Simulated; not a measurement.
# Calculated records

## Twisted h-SiC/h-AlN monolayer on bilayer, 46.83° (114 atoms) in motion

The cell holds 114 atoms: 38 Si, 38 C, 19 Al and 19 N. Its edges and angles: a = 13.578 Å, b = 13.578 Å, c = 18.580 Å, α = 90.0°, β = 90.0°, γ = 120.0°. It derives from SiC and AlN. h-SiC (a = 3.1 A) under h-AlN (a = 3.13 A), monolayer on bilayer, commensurate cell of 19 unit cells a layer, twist 46.83 deg, both strained to the mean lattice constant; facing atoms 3.19, 3.39 A apart; 12 A of vacuum; flat layers, displaced by a Gaussian of 0.01 A. Regions: layer 1, 38 atoms (19 Si and 19 C); layer 2, 38 atoms (19 Si and 19 C); layer 3, 38 atoms (19 Al and 19 N). Vacuum lies along c.

* method: Kohn-Sham DFT, PBE+D4, PAW (set soft_2), plane waves
* program: unnamed code
* settings of one run: cutoff 420 eV, 1×1×1 k-mesh, Fermi-Dirac occupations, smearing width 0.05 eV
* cost: 2 runs, 20 min in all on 4 threads of Arm Neoverse V2, shared host (the runs of this entry)
* notes: One k-point samples the zone, so gaps and level spacings can miss the band edges. The program’s warnings: dispersion switch in reach and xc potential rough in thin density. The run spans 0.08 ps, too short for its means to be equilibrium values. Only the Γ point is sampled, in a cell whose shortest periodic width is 12 Å.
* mean temperature, second half: 179.9 K
* temperature swing, second half: 19.63 K
* slope of the conserved energy against time, by least squares: 0.0496 meV/atom/ps
* free energy per atom: -449.4715 eV/atom
* r.m.s. force component: 0.5825 eV/Å
* spacing of highest filled and lowest empty level: 2.279 eV
* wall time of the 2 DFT runs: 20 min

Over the second half of 83 fs the temperature averages 180 K, rising from about 162 to 195 K (means over the first and last quarter of that half). The conserved energy stays within 0.090 meV/atom, peak to peak. The mean temperature of 180 K lies well off the 300 K of the input: without a thermostat, part of the starting kinetic energy flows into potential energy (about half from a start near a minimum).

[Hosts, paths, dates, database ids (printed as entryN), source tags and the programs' standing remarks are cut or masked in the printed files.]
